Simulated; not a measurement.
Records of electronic-structure calculations.

**NbW2 in the C11b ordering: coupling and resistivity against added charge**

Symmetry: I4/mmm, No. 139, tetragonal system. Conventional cell: a = 3.215 Å, b = 3.215 Å, c = 9.690 Å, α = 90.00°, β = 90.00°, γ = 90.00°. Nearest to Nb lie 8 W at 2.81 Å. Nearest to W lie 4 W at 2.75 Å and 4 Nb at 2.81 Å. Farther neighbours are not listed.

| Item | Value |
| --- | --- |
| method | DFT PBE, scalar-relativistic, plane waves, PAW; PAW set soft_1 |
| program | unnamed code |
| settings of one run | cutoff 420 eV, 8×8×8 k-mesh, Methfessel-Paxton occupations, smearing width 0.2 eV, 12×12×12 scattering mesh, 2×2×2 q-mesh, PAW set soft 1 |
| cost | 11 runs, 21 min in all on 4 threads of Arm Neoverse V2, shared host (the runs of this entry) |
| notes | The structure was built from a prototype and need not be the compound’s stable phase. The resistivity is not converged: the component that moves most changes by 39 % between the two finest meshes at 300 K. No spin–orbit coupling, which matters for W. The structure is a hand-built model. The cell is held at the neutral lattice, and the background stands in for dopants, which would also scatter. In the run quoted no mode is imaginary at the wavevectors of the 2×2×2 mesh; wavevectors off that mesh are interpolated. Only scattering by harmonic phonons counts; impurities, grain boundaries and thermal expansion are left out. The structure was built by hand as an ordered model, and its stability against other phases was not tested. |
| run | PBE, q 2×2×2, k 8×8×8, scattering 12×12×12 |
| coupling constant λ | 0.165 |
| log mean phonon energy ħω_log | 19.4 meV |
| states at the Fermi level | 0.560 states/eV/spin/cell |
| resistivity at 300 K | 3.89, 3.89, 4.32 μΩ cm (xx, yy, zz) |
| Drude plasma energy | 6.78, 6.78, 6.40 eV (xx, yy, zz) |
| resistivity times mean free path | 9.71, 9.71, 10.7 × 10⁻¹⁶ Ω m² (xx, yy, zz) |
| Hall coefficient at 300 K | 26 × 10⁻¹¹ m³/C |
| change between its two finest scattering meshes | λ 16 %, resistivity at 300 K 39 % |
| time of that run | 3.2 min |
| -0.6 electrons a cell: N(E_F), λ, ρ(300 K) | 1.01 states/eV a spin, 0.305, 5.99 μΩ cm |
| -0.3 electrons a cell: N(E_F), λ, ρ(300 K) | 0.818 states/eV a spin, 0.244, 5.13 μΩ cm |
| -0.15 electrons a cell: N(E_F), λ, ρ(300 K) | 0.626 states/eV a spin, 0.184, 4.33 μΩ cm |
| +0 electrons a cell: N(E_F), λ, ρ(300 K) | 0.560 states/eV a spin, 0.165, 4.03 μΩ cm |
| +0.15 electrons a cell: N(E_F), λ, ρ(300 K) | 0.543 states/eV a spin, 0.167, 4.19 μΩ cm |
| +0.3 electrons a cell: N(E_F), λ, ρ(300 K) | 0.628 states/eV a spin, 0.204, 4.82 μΩ cm |
| +0.6 electrons a cell: N(E_F), λ, ρ(300 K) | 0.656 states/eV a spin, 0.236, 5.42 μΩ cm |

Over the 7 runs that ended, ρ(300 K) of NbW2 in the C11b ordering spans 4.03 to 5.99 μΩ cm and λ 0.165 to 0.305; the run with 0.6 holes added a cell on a uniform background lies farthest from the median resistivity of 4.82 (+24 %). λ rises and falls with the density of states across the fillings, though the phonons change too.

[Hosts, paths, dates, database ids (printed as entryN), source tags and the programs' standing remarks are cut or masked in the printed files.]
